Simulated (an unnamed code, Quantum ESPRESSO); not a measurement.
# Rh(100), 5 layers against a metal electrode, part 2 of 7

Aim: potential against charge for Rh(100), 5 layers facing a metal electrode, and the capacitance that follows.

Quantum ESPRESSO 7.5; plane-wave DFT, PBE, GBRV ultrasoft pseudopotentials; geometry by the unnamed code with PAW datasets.

So far. Step 2 (Relaxation with the unnamed code): The relaxation lowers the energy by 3 meV an atom. Held were the atoms numbered 1, 2 and 3; the forces quoted are those on the free ones.

**3. Self-consistent run: charge -0.0217 e**

ESM with bc3 puts vacuum below and a metal electrode at the cell's upper end, z = c/2, which holds the counter charge and sets the zero of potential. tot_charge counts missing electrons, so a negative value adds electrons. The energies and forces that the log prints for charged cells are not used here.

Level of this step: plane-wave DFT, PBE, GBRV ultrasoft pseudopotentials (Quantum ESPRESSO 7.5).

q0.in

```
&control
  prefix = 'q0'
  outdir = './out'
  pseudo_dir = './pseudo'
  calculation = 'scf'
  tprnfor = .true.
/
&system
  ibrav = 0
  nat = 5
  ntyp = 1
  ecutwfc = 40
  ecutrho = 200
  occupations = 'smearing'
  smearing = 'mv'
  degauss = 0.02
  assume_isolated = 'esm'
  esm_bc = 'bc3'
  tot_charge = -0.0217
/
&electrons
  conv_thr = 1e-08
  mixing_beta = 0.4
  electron_maxstep = 120
  mixing_mode = 'local-TF'
/
ATOMIC_SPECIES
  Rh  102.9055  rh_pbe_v1.4.uspp.F.UPF
CELL_PARAMETERS angstrom
  2.68700576850000 0.00000000000000 0.00000000000000
  0.00000000000000 2.68700576850000 0.00000000000000
  0.00000000000000 0.00000000000000 22.60000000000000
ATOMIC_POSITIONS crystal
  Rh  0.000000000000 0.000000000000 -0.146048524770
  Rh  0.500000000000 0.500000000000 -0.061977728370
  Rh  0.000000000000 0.000000000000 0.022093068130
  Rh  0.500000000000 0.500000000000 0.108499502727
  Rh  -0.000000000000 0.000000000000 0.190296312380
K_POINTS automatic
  10 10 1 0 0 0
```

Started as:

```sh
> OMP_NUM_THREADS=1 mpirun -n 4 pw.x -nk 4 -in q0.in > q0.out
```

Log:

```text
Program PWSCF v.7.5 starts
[citation notice left out]

     Parallel version (MPI & OpenMP), running on       4 processor cores
     Number of MPI processes:                 4
     Threads/MPI process:                     1

     MPI processes distributed on     1 nodes
[...]
Current dimensions of program PWSCF are:
     Max number of different atomic species (ntypx) = 10
     Max number of k-points (npk) =  40000
     Max angular momentum in pseudopotentials (lmaxx) =  4
     Message from routine setup:
     using ibrav=0 with symmetry is DISCOURAGED, use correct ibrav instead

     K-points division:     npool     =       4
     Subspace diagonalization in iterative solution of the eigenvalue problem:
     a serial algorithm will be used

     G-vector sticks info
     --------------------
     sticks:   dense  smooth     PW     G-vecs:    dense   smooth      PW
     Sum         421     333    101                52725    37663    6893

     Using Slab Decomposition

     bravais-lattice index     =            0
     lattice parameter (alat)  =       5.0777  a.u.
     unit-cell volume          =    1101.1392 (a.u.)^3
     number of atoms/cell      =            5
     number of atomic types    =            1
     number of electrons       =        75.02
     number of Kohn-Sham states=           45
     kinetic-energy cutoff     =      40.0000  Ry
     charge density cutoff     =     200.0000  Ry
     scf convergence threshold =      1.0E-08
     mixing beta               =       0.4000
     number of iterations used =            8  local-TF  mixing
     Exchange-correlation=  SLA  PW   PBX  PBC
                           (   1   4   3   4   0   0   0)

     Effective Screening Medium Method
     =================================
     Boundary Conditions: Vacuum-Slab-Metal
     total charge in unit cell        =  -0.0217
     grid points for fit at edges     =        4

     celldm(1)=   5.077705  celldm(2)=   0.000000  celldm(3)=   0.000000
     celldm(4)=   0.000000  celldm(5)=   0.000000  celldm(6)=   0.000000

     crystal axes: (cart. coord. in units of alat)
               a(1) = (   1.000000   0.000000   0.000000 )
               a(2) = (   0.000000   1.000000   0.000000 )
               a(3) = (   0.000000   0.000000   8.410849 )

     reciprocal axes: (cart. coord. in units 2 pi/alat)
               b(1) = (  1.000000  0.000000  0.000000 )
               b(2) = (  0.000000  1.000000  0.000000 )
               b(3) = (  0.000000  0.000000  0.118894 )

     PseudoPot. # 1 for Rh read from file:
     ./pseudo/rh_pbe_v1.4.uspp.F.UPF
     Pseudo is Ultrasoft + core correction, Zval = 15.0
     Generated by new atomic code, or converted to UPF format
     Using radial grid of  969 points,  7 beta functions with:
                l(1) =   0
                l(2) =   0
                l(3) =   1
                l(4) =   1
                l(5) =   2
                l(6) =   2
                l(7) =   2
     Q(r) pseudized with  8 coefficients,  rinner =    1.200   1.200   1.200
                                                       1.200   1.200

     atomic species   valence    mass     pseudopotential
     Rh               15.00   102.90550     Rh( 1.00)

      8 Sym. Ops. (no inversion) found

   Cartesian axes

     site n.     atom                  positions (alat units)
         1        Rh     tau(   1) = (   0.0000000   0.0000000  -1.2283921  )
         2        Rh     tau(   2) = (   0.5000000   0.5000000  -0.5212853  )
         3        Rh     tau(   3) = (   0.0000000   0.0000000   0.1858215  )
         4        Rh     tau(   4) = (   0.5000000   0.5000000   0.9125729  )
         5        Rh     tau(   5) = (   0.0000000   0.0000000   1.6005536  )

     number of k points=    21  Marzari-Vanderbilt smearing, width (Ry)=  0.0200
                       cart. coord. in units 2pi/alat
        k(    1) = (   0.0000000   0.0000000   0.0000000), wk =   0.0200000
        k(    2) = (   0.0000000   0.1000000   0.0000000), wk =   0.0800000
        k(    3) = (   0.0000000   0.2000000   0.0000000), wk =   0.0800000
        k(    4) = (   0.0000000   0.3000000   0.0000000), wk =   0.0800000
        k(    5) = (   0.0000000   0.4000000   0.0000000), wk =   0.0800000
        k(    6) = (   0.0000000  -0.5000000   0.0000000), wk =   0.0400000
        k(    7) = (   0.1000000   0.1000000   0.0000000), wk =   0.0800000
        k(    8) = (   0.1000000   0.2000000   0.0000000), wk =   0.1600000
        k(    9) = (   0.1000000   0.3000000   0.0000000), wk =   0.1600000
        k(   10) = (   0.1000000   0.4000000   0.0000000), wk =   0.1600000
[...]
k(   21) = (  -0.5000000  -0.5000000   0.0000000), wk =   0.0200000

     Dense  grid:    52725 G-vectors     FFT dimensions: (  24,  24, 200)

     Smooth grid:    37663 G-vectors     FFT dimensions: (  24,  24, 180)

     Initial potential from superposition of free atoms

     starting charge      72.4995, renormalised to      75.0217

     negative rho (up, down):  2.851E-01 0.000E+00
     Starting wfcs are   60 randomized atomic wfcs

     Self-consistent Calculation

     iteration #  1     ecut=    40.00 Ry     beta= 0.40
     Davidson diagonalization with overlap
     ethr =  1.00E-02,  avg # of iterations =  1.8

     negative rho (up, down):  2.952E-01 0.000E+00

     total energy              =    -855.62177426 Ry
     estimated scf accuracy    <      16.93213987 Ry

     iteration #  2     ecut=    40.00 Ry     beta= 0.40
[...]
negative rho (up, down):  3.047E-01 0.000E+00

[...]
total energy              =    -855.79948517 Ry
     estimated scf accuracy    <       3.91874257 Ry

     iteration #  3     ecut=    40.00 Ry     beta= 0.40
[...]
negative rho (up, down):  3.202E-01 0.000E+00

[...]
total energy              =    -855.59198161 Ry
     estimated scf accuracy    <       0.72410554 Ry

     iteration #  4     ecut=    40.00 Ry     beta= 0.40
[...]
negative rho (up, down):  3.224E-01 0.000E+00

[...]
total energy              =    -855.69349299 Ry
     estimated scf accuracy    <       0.28684344 Ry

     iteration #  5     ecut=    40.00 Ry     beta= 0.40
[...]
estimated scf accuracy    <       0.03090271 Ry

     iteration # 11     ecut=    40.00 Ry     beta= 0.40
[...]
negative rho (up, down):  3.022E-01 0.000E+00

[...]
total energy              =    -855.84969309 Ry
     estimated scf accuracy    <       0.00465302 Ry

     iteration # 12     ecut=    40.00 Ry     beta= 0.40
[...]
c_bands:  4 eigenvalues not converged
     c_bands:  1 eigenvalues not converged
     c_bands:  1 eigenvalues not converged
     c_bands:  1 eigenvalues not converged
     c_bands:  1 eigenvalues not converged
[...]
negative rho (up, down):  3.029E-01 0.000E+00

[...]
total energy              =    -855.84664525 Ry
     estimated scf accuracy    <       0.01095400 Ry

     iteration # 13     ecut=    40.00 Ry     beta= 0.40
[...]
c_bands:  1 eigenvalues not converged
[...]
negative rho (up, down):  3.010E-01 0.000E+00

[...]
total energy              =    -855.85181048 Ry
     estimated scf accuracy    <       0.00626228 Ry

     iteration # 14     ecut=    40.00 Ry     beta= 0.40
[...]
negative rho (up, down):  2.993E-01 0.000E+00

[...]
total energy              =    -855.84997972 Ry
     estimated scf accuracy    <       0.01992942 Ry

[...]
iteration # 32     ecut=    40.00 Ry     beta= 0.40
[...]
negative rho (up, down):  2.920E-01 0.000E+00

[...]
total energy              =    -855.85098624 Ry
     estimated scf accuracy    <       0.00000008 Ry

     iteration # 33     ecut=    40.00 Ry     beta= 0.40
[...]
negative rho (up, down):  2.920E-01 0.000E+00

[...]
total energy              =    -855.85099845 Ry
     estimated scf accuracy    <       0.00000007 Ry

     iteration # 34     ecut=    40.00 Ry     beta= 0.40
[...]
negative rho (up, down):  2.920E-01 0.000E+00

[...]
total energy              =    -855.85100156 Ry
     estimated scf accuracy    <       0.00000006 Ry

     iteration # 35     ecut=    40.00 Ry     beta= 0.40
[...]
negative rho (up, down):  2.920E-01 0.000E+00

[...]
total energy              =    -855.85100269 Ry
     estimated scf accuracy    <       0.00000005 Ry

     iteration # 36     ecut=    40.00 Ry     beta= 0.40
[...]
negative rho (up, down):  2.920E-01 0.000E+00

[...]
total energy              =    -855.85100285 Ry
     estimated scf accuracy    <       0.00000005 Ry

     iteration # 37     ecut=    40.00 Ry     beta= 0.40
[...]
negative rho (up, down):  2.920E-01 0.000E+00

[...]
total energy              =    -855.85100365 Ry
     estimated scf accuracy    <       0.00000004 Ry

     iteration # 38     ecut=    40.00 Ry     beta= 0.40
[...]
negative rho (up, down):  2.920E-01 0.000E+00

[...]
total energy              =    -855.85100672 Ry
     estimated scf accuracy    <       0.00000003 Ry

     iteration # 39     ecut=    40.00 Ry     beta= 0.40
[...]
negative rho (up, down):  2.920E-01 0.000E+00

[...]
End of self-consistent calculation

          k = 0.0000 0.0000 0.0000 (  4653 PWs)   bands (ev):

   -49.2511 -49.0588 -48.8675 -48.8675 -48.8042 -48.8042 -48.7968 -48.6848
   -48.6848 -48.2529 -48.2463 -48.2463 -48.2044 -48.1855 -48.1855  -9.7220
    -8.5812  -8.2665  -7.9442  -7.5292  -7.4150  -7.3235  -6.5696  -5.7823
    -5.4192  -5.0240  -5.0240  -4.3148  -4.3148  -4.0490  -3.7612  -3.3893
    -3.2066  -3.2066  -3.0626  -2.8094  -2.7423  -2.2046  -2.0924  -2.0924
    -1.7350  -1.6299  -1.4537  -1.4537  -0.9761

          k = 0.0000 0.1000 0.0000 (  4681 PWs)   bands (ev):

   -49.2396 -49.0695 -48.8949 -48.8779 -48.8599 -48.8002 -48.7665 -48.7230
   -48.6852 -48.2823 -48.2483 -48.2442 -48.2223 -48.2002 -48.1831  -9.4700
    -8.3712  -8.0945  -7.7588  -7.3975  -7.2024  -7.1556  -6.4268  -5.7153
    -5.2914  -5.0843  -4.9647  -4.7572  -4.3607  -4.0461  -3.6452  -3.5634
    -3.4963  -3.3658  -3.1614  -2.6961  -2.6602  -2.5825  -2.4501  -1.9286
    -1.8864  -1.8596  -1.7210  -1.4094  -0.1632

          k = 0.0000 0.2000 0.0000 (  4646 PWs)   bands (ev):

   -49.2140 -49.1131 -48.9862 -48.9632 -48.8385 -48.8049 -48.7893 -48.7691
   -48.6877 -48.3711 -48.3133 -48.2411 -48.2389 -48.1934 -48.1767  -8.8122
    -7.9838  -7.7656  -7.1931  -7.1470  -7.0411  -6.5004  -5.6867  -5.5510
    -5.1140  -5.0460  -4.9787  -4.8266  -4.6606  -4.5208  -3.9649  -3.9560
    -3.6894  -3.5286  -3.1862  -3.1432  -2.9838  -2.7575  -2.5984  -2.2245
    -2.0062  -1.5897  -1.5012  -0.9271   1.0107

          k = 0.0000 0.3000 0.0000 (  4680 PWs)   bands (ev):

   -49.2211 -49.1902 -49.0700 -49.0561 -48.8627 -48.8086 -48.7972 -48.7758
   -48.6944 -48.4724 -48.4199 -48.2357 -48.2324 -48.1870 -48.1689  -8.1106
    -7.8728  -7.5026  -7.0577  -6.9407  -6.3379  -5.8726  -5.4311  -5.2577
    -4.9289  -4.8509  -4.8085  -4.7708  -4.6138  -4.5093  -4.2711  -4.0517
    -4.0357  -3.9526  -3.2894  -3.0613  -2.7470  -2.4884  -2.3884  -1.9857
    -1.8963  -1.7576  -1.5895   0.0542   2.1344

          k = 0.0000 0.4000 0.0000 (  4722 PWs)   bands (ev):

   -49.2844 -49.2588 -49.1714 -49.0487 -48.8896 -48.8317 -48.7780 -48.7643
   -48.7066 -48.5454 -48.4995 -48.2331 -48.2272 -48.1830 -48.1627  -7.9772
    -7.9502  -7.3214  -7.0500  -6.5203  -5.8151  -5.7145  -5.5499  -5.3297
    -5.0167  -4.9919  -4.9794  -4.8566  -4.4594  -4.4220  -4.3303  -4.1039
    -3.6034  -3.1077  -3.0807  -2.5774  -2.2518  -2.1596  -1.7622  -1.7201
    -1.6293  -1.4722  -1.0541   0.7653   2.4708

          k = 0.0000-0.5000 0.0000 (  4718 PWs)   bands (ev):

   -49.3158 -49.2840 -49.2138 -49.0376 -48.8980 -48.8474 -48.7642 -48.7568
   -48.7165 -48.5714 -48.5276 -48.2324 -48.2251 -48.1816 -48.1602  -8.0260
    -8.0101  -7.2400  -7.1123  -6.1799  -5.7766  -5.6439  -5.5085  -5.4071
    -5.1987  -5.1192  -5.0778  -4.8468  -4.5605  -4.3650  -4.3144  -3.7330
    -3.7300  -2.9250  -2.7891  -2.4204  -2.0857  -1.9261  -1.8688  -1.7226
    -0.9737  -0.1084   0.2371   0.7075   0.7139

[...]
the Fermi energy is    -2.2578 ev

!    total energy              =    -855.85100694 Ry
     estimated scf accuracy    <          7.2E-09 Ry
     smearing contrib. (-TS)   =       0.00229016 Ry
     internal energy E=F+TS    =    -855.85329710 Ry

     The total energy is F=E-TS. E is the sum of the following terms:
     one-electron contribution =  -95666.73016020 Ry
     hartree contribution      =   47837.03184353 Ry
     xc contribution           =    -149.57128008 Ry
     ewald contribution        =   47123.41629964 Ry

     convergence has been achieved in  39 iterations

     negative rho (up, down):  2.920E-01 0.000E+00

     Forces acting on atoms (cartesian axes, Ry/au):

     atom    1 type  1   force =     0.00000000    0.00000000    0.01375633
     atom    2 type  1   force =     0.00000000    0.00000000   -0.02368274
     atom    3 type  1   force =     0.00000000    0.00000000    0.00958898
     atom    4 type  1   force =     0.00000000    0.00000000    0.00146367
     atom    5 type  1   force =     0.00000000    0.00000000   -0.00075641

     Total force =     0.029065     Total SCF correction =     0.000791

[...]
=------------------------------------------------------------------------------=
   JOB DONE.
=------------------------------------------------------------------------------=
[...]
```

This step gave:

| Quantity | Value |
| --- | --- |
| Fermi energy | -2.258 eV |
| vacuum line at the lower end of the cell, over the Fermi level | 5.080 eV |
| slope of the potential above | -0.5439 eV/Å |
| vacuum line at the upper end of the cell, over the Fermi level | 2.257 eV |

Electrostatic potential energy of an electron; zero at the Fermi level. The potential energy, planar mean by z:

```tsv
z (Å)	potential energy, planar mean (eV)
-11.0	5.08
-10.5	5.08
-10.0	5.08
-9.5	5.08
-9.0	5.08
-8.5	5.08
-8.0	5.08
-7.5	5.08
-7.0	5.08
-6.5	5.07
-6.0	5.03
-5.5	4.91
-5.0	4.46
-4.5	2.75
-4.0	-4.24
-3.5	-14.3
-3.0	-13.0
-2.5	-3.95
-2.0	-7.57
-1.5	-15.6
-1.0	-11.7
-0.5	-3.62
0.0	-9.74
0.5	-15.9
1.0	-9.62
1.5	-2.80
2.0	-10.7
2.5	-15.9
3.0	-8.86
3.5	-4.46
4.0	-13.1
4.5	-14.4
5.0	-4.23
5.5	2.75
6.0	4.36
6.5	4.63
7.0	4.52
7.5	4.30
8.0	4.04
8.5	3.78
9.0	3.51
9.5	3.24
10.0	2.96
10.5	2.69
11.0	2.42
```

The run needed 39 iterations to bring the estimated error under 1e-08 Ry.

Inside the slab this potential holds the local part of the pseudopotentials, which can be repulsive at the nuclei; only its value in the vacuum has a meaning of its own.

Gauss's law asks for a slope of 180.95 q/A = -0.544 eV/Å in the gap; the run gives -0.544.

**4. Ground state: charge -0.0108 e**

The charge is stepped; where the run before has converged, its density is the start.

q1.in, as its differences from the input of step 3:

```diff
@@ -1,3 +1,3 @@
 &control
-  prefix = 'q0'
+  prefix = 'q1'
   outdir = './out'
@@ -18,3 +18,3 @@
   esm_bc = 'bc3'
-  tot_charge = -0.0217
+  tot_charge = -0.0108
 /
@@ -25,2 +25,3 @@
   mixing_mode = 'local-TF'
+  startingpot = 'file'
 /
```

Started as:

```sh
> cp -r out/q0.save out/q1.save
> OMP_NUM_THREADS=1 mpirun -n 4 pw.x -nk 4 -in q1.in > q1.out
```

Log:

```text
[banner, memory and clock lines left out]
Program PWSCF v.7.5 starts
[...]
Message from routine setup:
[...]
number of electrons       =        75.01
     number of Kohn-Sham states=           45
     kinetic-energy cutoff     =      40.0000  Ry
     charge density cutoff     =     200.0000  Ry
[...]
number of k points=    21  Marzari-Vanderbilt smearing, width (Ry)=  0.0200
[...]
Dense  grid:    52725 G-vectors     FFT dimensions: (  24,  24, 200)
[...]
The initial density is read from file :
[...]
negative rho (up, down):  2.919E-01 0.000E+00
     Starting wfcs are   60 randomized atomic wfcs
[...]
negative rho (up, down):  2.922E-01 0.000E+00
[...]
estimated scf accuracy    <       7.94743125 Ry
[...]
negative rho (up, down):  2.920E-01 0.000E+00
[...]
estimated scf accuracy    <       5.89109428 Ry
[...]
negative rho (up, down):  2.920E-01 0.000E+00
[...]
estimated scf accuracy    <       0.04556911 Ry
[...]
negative rho (up, down):  2.919E-01 0.000E+00
[...]
estimated scf accuracy    <       0.00988446 Ry
[...]
negative rho (up, down):  2.917E-01 0.000E+00
[...]
estimated scf accuracy    <       0.01939638 Ry
[...]
negative rho (up, down):  2.917E-01 0.000E+00
[...]
estimated scf accuracy    <       0.00912218 Ry
[...]
negative rho (up, down):  2.917E-01 0.000E+00
[...]
estimated scf accuracy    <       0.00942156 Ry
[...]
negative rho (up, down):  2.918E-01 0.000E+00
[...]
estimated scf accuracy    <       0.00872189 Ry
[...]
negative rho (up, down):  2.918E-01 0.000E+00
[...]
estimated scf accuracy    <       0.00124136 Ry
[...]
negative rho (up, down):  2.918E-01 0.000E+00
[...]
estimated scf accuracy    <       0.00063189 Ry
[...]
negative rho (up, down):  2.919E-01 0.000E+00
[...]
estimated scf accuracy    <       0.00011812 Ry
[...]
negative rho (up, down):  2.919E-01 0.000E+00
[...]
estimated scf accuracy    <       0.00028742 Ry
[...]
negative rho (up, down):  2.919E-01 0.000E+00
[...]
estimated scf accuracy    <       0.00039599 Ry
[...]
negative rho (up, down):  2.919E-01 0.000E+00
[...]
estimated scf accuracy    <       0.00029509 Ry
[...]
negative rho (up, down):  2.919E-01 0.000E+00
[...]
estimated scf accuracy    <       0.00022578 Ry
[...]
negative rho (up, down):  2.919E-01 0.000E+00
[...]
estimated scf accuracy    <       0.00001826 Ry
[...]
negative rho (up, down):  2.919E-01 0.000E+00
[...]
estimated scf accuracy    <       0.00000322 Ry
[...]
negative rho (up, down):  2.919E-01 0.000E+00
[...]
estimated scf accuracy    <       0.00001169 Ry
[...]
negative rho (up, down):  2.919E-01 0.000E+00
[...]
estimated scf accuracy    <       0.00001038 Ry
[...]
negative rho (up, down):  2.919E-01 0.000E+00
[...]
estimated scf accuracy    <       0.00000048 Ry
[...]
negative rho (up, down):  2.919E-01 0.000E+00
[...]
estimated scf accuracy    <       0.00000026 Ry
[...]
negative rho (up, down):  2.920E-01 0.000E+00
[...]
estimated scf accuracy    <       0.00000006 Ry
[...]
negative rho (up, down):  2.920E-01 0.000E+00
[...]
estimated scf accuracy    <       0.00000006 Ry
[...]
negative rho (up, down):  2.920E-01 0.000E+00
[...]
estimated scf accuracy    <       0.00000002 Ry
[...]
negative rho (up, down):  2.920E-01 0.000E+00
[...]
the Fermi energy is    -3.6870 ev
!    total energy              =    -855.84858863 Ry
     estimated scf accuracy    <          2.9E-09 Ry
     smearing contrib. (-TS)   =       0.00228033 Ry
     internal energy E=F+TS    =    -855.85086896 Ry
[...]
one-electron contribution =  -95658.86022328 Ry
     hartree contribution      =   47829.16040016 Ry
     xc contribution           =    -149.56734548 Ry
     ewald contribution        =   47123.41629964 Ry
     convergence has been achieved in  25 iterations
     negative rho (up, down):  2.920E-01 0.000E+00
[...]
Total force =     0.029182     Total SCF correction =     0.000173
[...]
```

Numbers from this step:

```
Fermi energy                                                   : -3.687 eV
vacuum line at the lower end of the cell, over the Fermi level : 5.087 eV
slope of the potential above                                   : -0.2707 eV/Å
vacuum line at the upper end of the cell, over the Fermi level : 3.687 eV
```

The electrode's potential over the Fermi level goes from 2.257 to 3.687 eV, the far face's from 5.080 to 5.087 eV.

[end of part 2 of 7]

[Logs are printed without paths, hosts, clocks, repeated set-up lines and the standing remarks that a program may print on its own settings, such as how far it seeks lower states.]

[Hosts, paths, dates, database ids (printed as entryN), source tags and the programs' standing remarks are cut or masked in the printed files.]

[Maps of the electrostatic potential energy from the unnamed code leave out the sawtooth potential of an applied field or a dipole correction, so their vacuum need not be flat; planar profiles and work functions include it.]
